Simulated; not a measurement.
# 3-layer puckered SnS (AB) in a perpendicular field, part 2 of 2

Aim: how the 3-layer puckered SnS (AB) screens a field along its normal, and what the field does to its bands. A positive field points along +c.

Plane-wave DFT, PBE-D3(BJ), built-in PAW.

So far, gap along the path (eV): step 3 (atoms held, field 0, start network) 0.953; step 5 (field -0.1 V/Å) 0.946; step 6 (field 0.2 V/Å) 0.926; step 7 (field -0.2 V/Å) 0.926; step 8 (field 0.35 V/Å) 0.874.

### 10. The same run with other settings

This step: plane-wave DFT, PBE-D3(BJ), built-in PAW.

A run with a changed input: it repeats the earlier run at 0.1 V/Å with kpoints.mp_grid.grid from [10, 12, 1] to [15, 18, 1], scf.occupations.width from 0.05 removed and scf.occupations.method from fermi_dirac to tetrahedron.

input.yaml

```yaml
crystal:
  lattice:
    - [4.1681088486, 0.0, 0.0]
    - [0.0, 4.0374774562, 0.0]
    - [0.0, 0.0, 32.1875560123]
  atoms:
    - { symbol: Sn, position: [0.0265839505, 0.0, 0.2796111639] }
    - { symbol: S, position: [0.466725242, 0.5, 0.2894278508] }
    - { symbol: S, position: [0.967387515, 0.0, 0.3598425615] }
    - { symbol: Sn, position: [0.5333043586, 0.5, 0.369784547] }
    - { symbol: Sn, position: [0.0371694024, 0.5, 0.4548075984] }
    - { symbol: S, position: [0.4688295315, 0.0, 0.4645386102] }
    - { symbol: S, position: [0.9688295315, 0.5, 0.5354613898] }
    - { symbol: Sn, position: [0.5371694024, 0.0, 0.5451924016] }
    - { symbol: Sn, position: [0.0333043586, 0.0, 0.630215453] }
    - { symbol: S, position: [0.467387515, 0.5, 0.6401574385] }
    - { symbol: S, position: [0.966725242, 0.0, 0.7105721492] }
    - { symbol: Sn, position: [0.5265839505, 0.5, 0.7203888361] }
kpoints:
  mp_grid: { grid: [15, 18, 1] }
  band_path:
    path:
      - [0, 0, 0]
      - [0.5, 0, 0]
      - [0.5, 0.5, 0]
      - [0, 0, 0]
      - [0, 0.5, 0]
      - [0.5, 0.5, 0]
    npoints: 16
hamiltonian:
  xc: pbe
  dispersion: d3bj
scf:
  occupations: { method: tetrahedron }
  convergence: { dr2_threshold: 1.0e-10 }
efield:
  axis: 3
  dipole_correction: true
  ramp_position: 0.97
  ramp_width: 0.06
  amplitude: 0.1
output:
  write_potential: true
  write_density: true
  volumetric_format: npy
```

Started as:

```
$ dft run input.yaml --threads 4 --pin off --max-ram 6144MiB --backend cpu --events-out ev --progress --plain --runs-dir out
```

Run time: 89 s. Hardware: 4 threads of Intel Xeon Platinum 8559C (Emerald Rapids), shared host; peak memory 3.3 GiB.

Numbers from this step:

```
gap on the k-mesh                  : 0.9352 eV
dipole along the normal            : 0.1485 e·Å
gap along the path                 : 0.9460 eV
smallest direct gap along the path : 1.028 eV
gap, the smaller of path and mesh  : 0.9352 eV
```

Electronic bands along the path, in eV, zero at the Fermi level:

```csv
point,band 57,band 58,band 59,band 60,band 61,band 62,band 63,band 64
Γ,-1.93,-0.57,-0.45,-0.37,0.94,1.94,3.03,3.09
halfway,-0.79,-0.75,-0.52,-0.31,1.41,1.54,1.98,2.35
X,-0.52,-0.52,-0.30,-0.25,1.43,1.45,1.75,1.78
halfway,-1.53,-1.51,-1.12,-1.11,1.88,1.89,2.63,2.64
S,-1.85,-1.84,-1.75,-1.72,2.76,2.78,2.92,2.97
halfway,-1.26,-0.60,-0.58,-0.44,1.47,1.91,2.04,2.40
Γ,-1.93,-0.57,-0.45,-0.37,0.94,1.94,3.03,3.09
halfway,-0.95,-0.84,-0.69,-0.60,1.48,1.86,2.24,2.26
Y,-0.66,-0.56,-0.15,-0.11,1.46,1.50,1.63,1.66
halfway,-1.57,-1.53,-1.36,-1.34,1.89,1.91,2.58,2.65
S,-1.85,-1.84,-1.75,-1.72,2.76,2.78,2.92,2.97
```

```csv
quantity,this run,earlier run,difference
dipole along the normal (e·Å),0.1485,0.1485,1.0e-6
gap along the path (eV),0.9460,0.9460,-6.4e-5
smallest direct gap along the path (eV),1.028,1.028,-4.0e-6
```

Nothing in the table moves by 0.01 in its unit (for the dipole 0.5 % and 5e-5 e·Å). The run took 17 SCF cycles against 16.

The path shows an indirect gap of 0.95 eV (valence top between Γ and X, conduction bottom at Γ). The least direct gap is 1.03 eV.

### 11. The same run with other settings

Another changed input: it repeats the earlier run at 0.1 V/Å with scf.mixing.preconditioner to ldos and scf.occupations.method from fermi_dirac to methfessel_paxton.

input.yaml: that of step 10 with these lines changed.

```diff
@@ -19,3 +19,3 @@
 kpoints:
-  mp_grid: { grid: [15, 18, 1] }
+  mp_grid: { grid: [10, 12, 1] }
   band_path:
@@ -33,4 +33,5 @@
 scf:
-  occupations: { method: tetrahedron }
+  occupations: { method: methfessel_paxton, width: 0.05 }
   convergence: { dr2_threshold: 1.0e-10 }
+  mixing: { preconditioner: ldos }
 efield:
```

Wall time 59 s (4 threads); peak memory 2.2 GiB.

This step gave:

* gap on the k-mesh: 0.9971 eV
* gap, the smaller of path and mesh: 0.9460 eV

Electronic bands along the path, in eV, zero at the Fermi level of the run, which the smearing sets inside the gap:

```csv
point,band 57,band 58,band 59,band 60,band 61,band 62,band 63,band 64
Γ,-2.37,-1.00,-0.88,-0.81,0.50,1.50,2.59,2.65
halfway,-1.23,-1.18,-0.96,-0.75,0.98,1.10,1.54,1.92
X,-0.96,-0.95,-0.73,-0.69,0.99,1.01,1.32,1.35
halfway,-1.96,-1.95,-1.56,-1.54,1.44,1.46,2.19,2.20
S,-2.29,-2.28,-2.19,-2.16,2.33,2.34,2.48,2.53
halfway,-1.70,-1.04,-1.02,-0.87,1.03,1.48,1.60,1.96
Γ,-2.37,-1.00,-0.88,-0.81,0.50,1.50,2.59,2.65
halfway,-1.39,-1.28,-1.13,-1.04,1.05,1.42,1.80,1.82
Y,-1.10,-0.99,-0.59,-0.55,1.02,1.07,1.20,1.22
halfway,-2.01,-1.97,-1.80,-1.78,1.45,1.48,2.14,2.21
S,-2.29,-2.28,-2.19,-2.16,2.33,2.34,2.48,2.53
```

```csv
quantity,this run,earlier run,difference
dipole along the normal (e·Å),0.1485,0.1485,-4.4e-6
gap along the path (eV),0.9460,0.9460,1.0e-6
smallest direct gap along the path (eV),1.028,1.028,0
```

Nothing in the table moves by 0.01 in its unit (for the dipole 0.5 % and 5e-5 e·Å). The run took 18 SCF cycles against 16.

On this path the gap is indirect, 0.95 eV, with the valence top between Γ and X and the conduction bottom at Γ. The least direct gap is 1.03 eV.

### 12. What came out

- gap without field: 0.953 eV
- ionisation energy, upper face: 4.39 eV
- electron affinity, upper face: 3.43 eV
- equivalent conductor thickness, atoms held: 16.0 Å

What this shows: The induced dipole equals that of a perfect conductor 15.97 Å thick, while the outer atoms lie 14.19 Å apart; an out-of-plane ε follows only once a thickness t is chosen, by 1 − 1/ε = 15.97 Å / t. The gap goes from 0.95 eV to 0.87 eV at 0.35 V/Å. Semilocal functionals give gaps that are too small, and excitons are not included. Spin-orbit coupling is left out, which matters for the bands of elements this heavy.

[Logs are printed without paths, hosts, clocks, repeated set-up lines and the standing remarks that a program may print on its own settings, such as how far it seeks lower states.]

[Hosts, paths, dates, database ids (printed as entryN), source tags and the programs' standing remarks are cut or masked in the printed files.]

[Maps of the electrostatic potential energy from the program leave out the sawtooth potential of an applied field or a dipole correction, so their vacuum need not be flat; planar profiles and work functions include it.]
